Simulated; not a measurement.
## TeMoS (2H monolayer (Janus)): converging the G0W0 gap

How do accuracy and time trade against each other in G0W0 on TeMoS (2H monolayer (Janus))?

Main program and level: unnamed code; G0W0 on PBE, plane waves, PAW.

## (1) Set-up

The cell holds 3 atoms: 1 Mo, 1 S and 1 Te. Its edges and angles: a = 3.367 Å, b = 3.367 Å, c = 30.000 Å, α = 90.0°, β = 90.0°, γ = 120.0°. Vacuum lies along c.

The structure was relaxed with PBE. The runs that relaxed it are not among those shown. Spin-orbit coupling is left out unless a step names it. The default PAW set here is soft_2. Its files were made with PBE. The Coulomb interaction is cut off across the vacuum.

## (2) 126 empty bands, screening to 33 eV

G0W0 replaces the xc potential by the self-energy, built once from these orbitals. Only a window of levels is corrected, while the sums run over the empty bands that the input names.

input.yaml

```yaml
crystal:
  lattice:
    - [3.3671754282, 0.0, 0.0]
    - [-1.6835877141, 2.9160594598, 0.0]
    - [0.0, 0.0, 30.0]
  atoms:
    - { symbol: Mo, position: [0.3333333333, 0.6666666667, 0.5072013274] }
    - { symbol: S, position: [0.6666666667, 0.3333333333, 0.5562519844] }
    - { symbol: Te, position: [0.6666666667, 0.3333333333, 0.4437480156] }
  periodic: [true, true, false]
kpoints:
  mp_grid: { grid: [9, 9, 1] }
hamiltonian:
  xc: pbe
scf:
  occupations: { method: fixed }
gw:
  n_empty_bands: 126
  ecut_chi: 33.0
  qp_bands: [v2, c2]
  qp_kpoints: band_edges
  screening: { model: contour_deformation }
```

Started as:

```bash
$ dft run input.yaml --threads 3 --pin off --max-ram 92160MiB --backend cuda --events-out ev --progress --plain --runs-dir out --devices 1 --max-vram 13GiB
```

Numbers of over 12 decimals in the logs are rounded to 6 here.

The log of the run:

```text
GPUs: using 1 of 1 available (devices: 1).
Engine: dft, x86_64-unknown-linux-gnu
Pseudopotentials: kind: paw
Pseudopotential: Mo, paw, valence charge 14, recommended cutoff 420 eV (normal), Mo.paw
Pseudopotential: S, paw, valence charge 6, recommended cutoff 420 eV (normal), S.paw
Pseudopotential: Te, paw, valence charge 16, recommended cutoff 420 eV (normal), Te.paw
Functional definition: PBE
  parameter kappa = 0.804
  parameter beta = 0.066725
  exchange = pbe_x(kappa = kappa, mu = beta*pi^2/3)
  correlation = pbe_c(beta = beta)
device memory: the entry about to start is reckoned to put 1.5 GiB on a device that reports 46.9 GiB free (of which the cap on the GPU budget leaves the run 13.0 GiB)
GPU FFT provider: cuFFT
GPU libraries: cuBLAS 13.8.2, cuFFT 12.4.0, cuSOLVER 12.3.4
Crystal: 3 atoms, lattice volume = 294.567 Å³
Basis set: ecut = 420 eV, 5825 PW (Γ)
Bands: 22, of which v1, the nominal top of the filled ones, is band 18 counted from 1 (17 counted from 0)
Symmetry: 6 space group operations
Space group: P3m1 (ITA 156), of the structure as read, at distance tolerance 6.7e-5 Å
k-points: 12 of 81 (time reversal used)
Non-local potential: Mo, projectors of the file, l = 0: 3, l = 1: 2, l = 2: 2, l = 3: 1
Non-local potential: S, projectors of the file, l = 0: 2, l = 1: 2, l = 2: 2
Non-local potential: Te, projectors of the file, l = 0: 2, l = 1: 2, l = 2: 2, l = 3: 2
PAW form: soft (Blöchl's): semilocal exchange-correlation on the pseudo side does not see the compensation charge
PAW one-centre angular grid: Mo, 590 points (default); XC on 64 Gauss nodes
PAW one-centre angular grid: S, 110 points (default); XC on 64 Gauss nodes
PAW one-centre angular grid: Te, 590 points (default); XC on 64 Gauss nodes
Initial density: superposition of atomic densities (neutral atoms: chi_scale 0, normalization atom), corrected by the library's trained network
Initial wavefunctions: pseudopotential atomic-orbital guess
GPU buffer pool allocated for 124416 grid points (all kernels)
GPU transforms: local potential and band sums: pruned to the plane-wave sphere, on 24×24×216
Functional: x = pbe(κ = 0.804, μ = 0.219515), c = pbe(β = 0.066725)
SCF iter   1: F=—  HF=-12839.564201 eV  |F-HF|=—  |Δ(HF+E_count)|=         —  Δρ=2.61e-3  dr2=2.49e-2  ethr=1.77e-3  ⟨swp⟩=7.8  Hψ=1588  notcnv=0  defer=22
preconditioner: auto → Resta (q_TF=auto, 1.922 Å⁻¹)  ε∞=2.6  [insulator: Δε(μ)=0.997 eV  Ē_g=7.283 eV  n_scr=18 (ndim 8)  ℏωp=9.2 eV  f_vac=0.755  ε∞_Penn≈2.6  vacuum switching on, ρ_ref=3.8e-3 e/Å³]
SCF iter   2: F=—  HF=-12839.570977 eV  |F-HF|=—  |Δ(HF+E_count)|=   6.78e-3  Δρ=1.67e-3  dr2=5.05e-2  ethr=6.92e-5  ⟨swp⟩=4.8  Hψ=636  notcnv=0  defer=24
SCF iter   3: F=—  HF=-12839.568641 eV  |F-HF|=—  |Δ(HF+E_count)|=   2.34e-3  Δρ=1.08e-3  dr2=7.35e-3  ethr=6.92e-5  ⟨swp⟩=4.2  Hψ=412  notcnv=0  defer=23
SCF iter   4: F=—  HF=-12839.569476 eV  |F-HF|=—  |Δ(HF+E_count)|=   8.34e-4  Δρ=4.13e-4  dr2=1.22e-3  ethr=2.04e-5  ⟨swp⟩=2.8  Hψ=391  notcnv=0  defer=24
SCF iter   5: F=—  HF=-12839.569619 eV  |F-HF|=—  |Δ(HF+E_count)|=   1.43e-4  Δρ=1.60e-4  dr2=6.58e-5  ethr=3.38e-6  ⟨swp⟩=3.0  Hψ=440  notcnv=0  defer=24
SCF iter   6: F=—  HF=-12839.569668 eV  |F-HF|=—  |Δ(HF+E_count)|=   4.85e-5  Δρ=4.28e-5  dr2=1.03e-5  ethr=1.83e-7  ⟨swp⟩=3.2  Hψ=541  notcnv=0  defer=24
SCF iter   7: F=—  HF=-12839.569668 eV  |F-HF|=—  |Δ(HF+E_count)|=   7.73e-7  Δρ=1.29e-5  dr2=1.07e-6  ethr=2.85e-8  ⟨swp⟩=3.5  Hψ=590  notcnv=0  defer=24
SCF iter   8: F=-12839.569669 eV  HF=-12839.569669 eV  |F-HF|=1.23e-7  |Δ(HF+E_count)|=   7.88e-7  Δρ=3.50e-6  dr2=4.74e-8  ethr=2.78e-10  ⟨swp⟩=10.9  Hψ=1808  notcnv=0
SCF 1 converged in 8 iterations: F = -12839.569669 eV  dr2 = 4.74e-8
  greatest PAW one-centre occupation: 0.998 electrons in one spin orbital (limit 2), on the Mo atom at site 0 (counted from 0), in its partial waves of l = 0
device memory: the entry about to start is reckoned to put 1.6 GiB (of the 1.7 GiB reckoned in all, the device holds 0.1 GiB already) on a device that reports 49.9 GiB free (of which the cap on the GPU budget leaves the run 12.9 GiB)
NSCF: frozen V_eff on 12 k-points, pencils in batches of 32, up to order 88
the band table was solved once the SCF had ended and its energy, with any forces and stress, was formed, with the checks that follow a solve (1991 applications of the Hamiltonian). They found nothing against the state; the energy, forces and stress were not computed again (output.eigenvalues in the input reference)
device memory: the entry about to start is reckoned to put 4.5 GiB on a device that reports 46.9 GiB free (of which the cap on the GPU budget leaves the run 13.0 GiB)
NSCF: frozen V_eff on 12 k-points
G₀W₀ screening: q 1/12
[... further progress lines ...]
device memory: the entry about to start is reckoned to put 0.7 GiB on a device that reports 31.6 GiB free (of which the cap on the GPU budget leaves the run 13.0 GiB)
NSCF: frozen V_eff on 1 k-points
SCF converged after 8 iterations
Free energy (F): -12839.569669 eV
Harris-Foulkes:  -12839.569669 eV  (|F-HF|=1.23e-7)
Internal energy: -12839.569669 eV  (E = F + TS)
E sigma→0 (E₀):  -12839.569669 eV
Fermi energy:    -5.111314 eV
--- Per-component energies (eV) ---
  E_band       = -974.191991
  E_kinetic    = 728.692710
  E_local      = -73001.198342  (includes V_loc(G=0)·N_el)
  E_nonlocal   = -138.677375
  E_hartree    = 36193.435620
  E_xc         = -404.999110
  E_vxc        = -420.760792  (∫ρ·V_xc dr)
  E_paw        = -8464.141185  (= ΣΔE_a)
  E_vpaw       = -529.113977  (= ΣTr[D̂ρ^β])
  E_aug_tail   = -0.000132  (compensation charges beyond the density's cutoff)
  E_ewald      = 32247.318145
  E_smearing   = -0.000000  (= −TS)
  E_closure    = -0.000000  (closes the sum)
  Σ components = -12839.569669   (vs F -12839.569669, Δ=0.00e0)
--- Band table (eV; the first three rows and the last of 12) ---
  k-point 0: bands = [... 14 lower, -7.6491, -6.1736, -6.1736, -5.1113, -2.6678, -2.6678, -1.6367, -1.6367]
  k-point 1: bands = [... 14 lower, -7.5304, -6.4123, -6.3082, -5.1920, -2.8782, -2.6034, -2.5693, -1.8294]
  k-point 2: bands = [... 14 lower, -7.8139, -6.8858, -6.3873, -5.6419, -3.6996, -2.9349, -2.6831, -1.7608]
  k-point 11: bands = [... 14 lower, -8.6004, -8.2789, -7.2280, -5.5134, -4.1117, -3.0355, -2.3800, -1.0896]
--- G₀W₀: contour deformation, 7 samples at zero and on the imaginary axis and 2 off it, 81 q-points, 126 empty bands' worth ---
  eigenvalues of the whole cell's RPA ε∞ on this k-mesh (on a slab, of 1 + 4πα/V) = 1.1835, 4.8565, 4.8565; static W/v taken at q = 0 is 0.419457
  bands read: the sum over 144 bands ends inside a degenerate multiplet in 1 slot, whose members it reads at an even weight; the widest, k=0: bands 144 to 145 (counted from 1) at 1/2 each
  gw.qp_kpoints: band_edges: 12 of 12 stored k-points solved, in 1 pass; an edge of the gap read off the rows below is read off those points alone
    ik  band        ε_KS         Σx   Σc(E_QP)       V_xc       Z   E_QP_lin       E_QP  E_QP is
     0    17     -6.1736   -19.8359     1.4321   -18.9412  0.7081    -5.6449    -5.6361  root
     0    18     -5.1113   -17.9997     1.1899   -17.1633  0.7098    -4.7608    -4.7578  root
     0    19     -2.6678   -13.8011    -3.5251   -18.3472  0.7020    -1.5883    -1.6467  root
     0    20     -2.6678   -13.8011    -3.5251   -18.3472  0.7020    -1.5883    -1.6467  root
     1    17     -6.3082   -19.6391     1.5104   -18.6317  0.7063    -5.8131    -5.8053  root
     1    18     -5.1920   -18.3125     1.3154   -17.3648  0.7094    -4.8277    -4.8243  root
     1    19     -2.8782   -13.4195    -3.4851   -17.8996  0.7103    -1.8320    -1.8832  root
     1    20     -2.6034   -14.0078    -3.5915   -18.6158  0.6941    -1.5273    -1.5869  root
     2    17     -6.3873   -19.2175     1.6180   -18.0335  0.7052    -5.9599    -5.9533  root
     2    18     -5.6419   -18.4731     1.5560   -17.2686  0.7045    -5.2942    -5.2905  root
     2    19     -3.6996   -13.2314    -3.1796   -17.3697  0.7224    -2.6939    -2.7409  root
     2    20     -2.9349   -14.0032    -3.3783   -18.3655  0.7004    -1.8914    -1.9509  root
     3    17     -6.1225   -18.5230     1.6352   -17.2283  0.7183    -5.7854    -5.7819  root
     3    18     -6.0631   -18.2425     1.6809   -16.8741  0.6968    -5.7543    -5.7506  root
     3    19     -3.7975   -13.7192    -3.3730   -18.0765  0.7133    -2.7608    -2.8131  root
     3    20     -3.3851   -14.8441    -3.3703   -19.2732  0.7054    -2.2612    -2.3262  root
     4    17     -5.9693   -17.7038     1.5650   -16.3987  0.7055    -5.7116    -5.7093  root
     4    18     -5.8619   -17.6925     1.6649   -16.2659  0.7306    -5.6252    -5.6236  root
     4    19     -3.5674   -16.0219    -3.5929   -20.7793  0.6987    -2.3251    -2.4028  root
     4    20     -3.5041   -14.3231    -3.7515   -19.0927  0.6991    -2.4191    -2.4859  root
     5    17     -6.4148   -18.4076     1.5439   -17.2052  0.7130    -6.0769    -6.0733  root
     5    18     -5.4098   -18.6353     1.4906   -17.5206  0.7084    -5.0377    -5.0339  root
     5    19     -3.4866   -13.1371    -3.1600   -17.2535  0.7243    -2.4789    -2.5302  root
     5    20     -2.9199   -13.5348    -3.6553   -18.1984  0.7072    -1.8621    -1.9115  root
[...]
10    17     -7.0826   -18.3980     2.5358   -15.9879  0.6987    -6.9573    -6.9569  root
    10    18     -5.6226   -18.3464     0.9905   -17.8067  0.7093    -5.1769    -5.1718  root
    10    19     -3.8843   -15.2787    -3.3213   -19.6713  0.7035    -2.7531    -2.8129  root
    10    20     -3.1009   -14.5307    -3.7215   -19.3120  0.6992    -1.9738    -2.0411  root
    11    17     -7.2280   -18.9188     2.6307   -16.4612  0.6943    -7.0556    -7.0548  root
    11    18     -5.5134   -18.3133     0.7313   -18.0757  0.7109    -5.0252    -5.0198  root
    11    19     -4.1117   -15.7072    -3.1576   -19.9677  0.7048    -2.9560    -3.0087  root
    11    20     -3.0355   -13.3605    -3.5648   -17.9333  0.7122    -1.9743    -2.0274  root
```

The job ended after 33 s (1 × NVIDIA H100 80GB HBM3 (shared by 6 runs) with 3 threads of AMD EPYC 7R13 (Zen 3), shared host; peak memory 1.3 GiB; 43 s of CPU time).

This step gave:

* bands summed: 144
* plane waves in the screening matrix: 143
* q-points in the mesh: 81
* G0W0 gap on the mesh: 1.749 eV
* k of the valence top: 0, 0, 0
* k of the conduction bottom: 0.3333, 0.3333, 0
* starting gap on the mesh: 0.9997 eV
* Z at the valence top: 0.7098
* Z at the conduction bottom: 0.7048
* least direct G0W0 gap on the computed points: 2.011 eV

The gap on the mesh goes from 1.00 eV to 1.75 eV, a correction of +0.75 eV. Between the two edge states, bare exchange in place of the xc potential would open the gap by 5.10 eV, and correlation takes back 4.35 eV.

## (3) 358 empty bands, screening to 66 eV

Bands and screening cutoff are moved together, since each hides the error of the other.

Edit input.yaml of step 2 so:

```diff
@@ -17,4 +17,4 @@
 gw:
-  n_empty_bands: 126
-  ecut_chi: 33.0
+  n_empty_bands: 358
+  ecut_chi: 66.0
   qp_bands: [v2, c2]
```

The log of the run:

```text
GPUs: using 1 of 1 available (devices: 1).
[...]
GPU FFT provider: cuFFT
GPU libraries: cuBLAS 13.8.2, cuFFT 12.4.0, cuSOLVER 12.3.4
Crystal: 3 atoms, lattice volume = 294.567 Å³
Basis set: ecut = 420 eV, 5825 PW (Γ)
Bands: 22, of which v1, the nominal top of the filled ones, is band 18 counted from 1 (17 counted from 0)
Symmetry: 6 space group operations
[...]
k-points: 12 of 81 (time reversal used)
[...]
GPU buffer pool allocated for 124416 grid points (all kernels)
[...]
SCF iter   1: F=—  HF=-12839.564201 eV  |F-HF|=—  |Δ(HF+E_count)|=         —  Δρ=2.61e-3  dr2=2.49e-2  ethr=1.77e-3  ⟨swp⟩=7.8  Hψ=1588  notcnv=0  defer=22
[...]
SCF iter   8: F=-12839.569669 eV  HF=-12839.569669 eV  |F-HF|=1.23e-7  |Δ(HF+E_count)|=   7.88e-7  Δρ=3.50e-6  dr2=4.74e-8  ethr=2.78e-10  ⟨swp⟩=10.9  Hψ=1808  notcnv=0
SCF 1 converged in 8 iterations: F = -12839.569669 eV  dr2 = 4.74e-8
[...]
NSCF: frozen V_eff on 12 k-points, pencils in batches of 32, up to order 88
[...]
NSCF: frozen V_eff on 12 k-points
G₀W₀ screening: q 1/12
[... further progress lines ...]
[...]
SCF converged after 8 iterations
Free energy (F): -12839.569669 eV
[...]
Internal energy: -12839.569669 eV  (E = F + TS)
E sigma→0 (E₀):  -12839.569669 eV
Fermi energy:    -5.111314 eV
[...]
--- Band table (eV; the first three rows and the last of 12) ---
  k-point 0: bands = [... 14 lower, -7.6491, -6.1736, -6.1736, -5.1113, -2.6678, -2.6678, -1.6367, -1.6367]
  k-point 1: bands = [... 14 lower, -7.5304, -6.4123, -6.3082, -5.1920, -2.8782, -2.6034, -2.5693, -1.8294]
  k-point 2: bands = [... 14 lower, -7.8139, -6.8858, -6.3873, -5.6419, -3.6996, -2.9349, -2.6831, -1.7608]
  k-point 11: bands = [... 14 lower, -8.6004, -8.2789, -7.2280, -5.5134, -4.1117, -3.0355, -2.3800, -1.0896]
[...]
0    17     -6.1736   -19.8359     1.0234   -18.9412  0.6992    -6.0456    -6.0449  root
     0    18     -5.1113   -17.9997     0.8379   -17.1633  0.7007    -5.1097    -5.1097  root
     0    19     -2.6678   -13.8011    -3.8876   -18.3472  0.6913    -1.9885    -2.0092  root
     0    20     -2.6678   -13.8011    -3.8876   -18.3472  0.6913    -1.9885    -2.0092  root
     1    17     -6.3082   -19.6391     1.1085   -18.6317  0.6973    -6.2076    -6.2072  root
     1    18     -5.1920   -18.3125     0.9568   -17.3648  0.7002    -5.1829    -5.1829  root
     1    19     -2.8782   -13.4195    -3.8415   -17.8996  0.7008    -2.2213    -2.2397  root
     1    20     -2.6034   -14.0078    -3.9577   -18.6158  0.6837    -1.9309    -1.9531  root
[...]
11    17     -7.2280   -18.9188     2.3006   -16.4612  0.6887    -7.3858    -7.3849  root
    11    18     -5.5134   -18.3133     0.3486   -18.0757  0.7026    -5.4028    -5.4025  root
    11    19     -4.1117   -15.7072    -3.5465   -19.9677  0.6948    -3.3781    -3.3976  root
    11    20     -3.0355   -13.3605    -3.9165   -17.9333  0.7038    -2.3575    -2.3792  root
```

It took 71 s on 1 × NVIDIA H100 80GB HBM3 (shared by 6 runs) with 3 threads; peak memory 1.9 GiB; 1.9 min of CPU time.

This step gave:

```
bands summed                                 : 376
plane waves in the screening matrix          : 351
q-points in the mesh                         : 81
G0W0 gap on the mesh                         : 1.712 eV
k of the valence top                         : 0, 0, 0
k of the conduction bottom                   : 0.3333, 0.3333, 0
starting gap on the mesh                     : 0.9997 eV
Z at the valence top                         : 0.7007
Z at the conduction bottom                   : 0.6948
least direct G0W0 gap on the computed points : 2.005 eV
```

Against the run with 9×9×1 mesh, 126 empty bands, screening to 33 eV, the gap moves by −0.04 eV.

## (4) 771 empty bands, screening to 110 eV

Edit input.yaml of step 3 so:

```diff
@@ -16,5 +16,6 @@
   occupations: { method: fixed }
+  convergence: { dr2_threshold: 1.0e-10 }
 gw:
-  n_empty_bands: 358
-  ecut_chi: 66.0
+  n_empty_bands: 771
+  ecut_chi: 110.0
   qp_bands: [v2, c2]
```

The log of the run:

```text
GPUs: using 1 of 1 available (devices: 1).
[...]
GPU FFT provider: cuFFT
GPU libraries: cuBLAS 13.8.2, cuFFT 12.4.0, cuSOLVER 12.3.4
Crystal: 3 atoms, lattice volume = 294.567 Å³
Basis set: ecut = 420 eV, 5825 PW (Γ)
Bands: 22, of which v1, the nominal top of the filled ones, is band 18 counted from 1 (17 counted from 0)
Symmetry: 6 space group operations
[...]
k-points: 12 of 81 (time reversal used)
[...]
1    20     -2.6033   -14.0078    -4.1738   -18.6158  0.6787    -2.1597    -2.1690  root
[...]
11    17     -7.2278   -18.9188     2.0797   -16.4612  0.6879    -7.6131    -7.6056  root
    11    18     -5.5133   -18.3133     0.1500   -18.0757  0.6988    -5.6011    -5.6009  root
    11    19     -4.1115   -15.7072    -3.7430   -19.9678  0.6891    -3.5846    -3.5939  root
    11    20     -3.0353   -13.3605    -4.0949   -17.9333  0.7004    -2.5467    -2.5575  root
[key lines of the parts left out:]
SCF converged after 11 iterations
Free energy (F): -12839.569669 eV
Fermi energy:    -5.111168 eV
```

Elapsed: 5.1 min, on 1 × NVIDIA H100 80GB HBM3 (shared by 6 runs) with 3 threads; peak memory 3.4 GiB; 8.6 min of CPU time.

This step gave:

| Property | Result |
| --- | --- |
| bands summed | 789 |
| plane waves in the screening matrix | 741 |
| G0W0 gap on the mesh | 1.718 eV |
| k of the valence top | 0, 0, 0 |
| k of the conduction bottom | 0.3333, 0.3333, 0 |
| starting gap on the mesh | 0.9997 eV |
| least direct G0W0 gap on the computed points | 2.007 eV |

Against the run with 9×9×1 mesh, 358 empty bands, screening to 66 eV, the gap moves by +0.006 eV.

[end of part 1 of 2]

[Paths, hosts, dates, memory and timing lines, banners, echoed tables and standing remarks are left out of the program output.]

[Logs are printed without paths, hosts, clocks, repeated set-up lines and the standing remarks that a program may print on its own settings, such as how far it seeks lower states.]

[Runs of the session that timed out or met a known fault of the program may be left out.]

[Cells called generated may have been cut or substituted from an entry of the Crystallography Open Database or the Materials Project.]

[Hosts, paths, dates, database ids (printed as entryN), source tags and the programs' standing remarks are cut or masked in the printed files.]
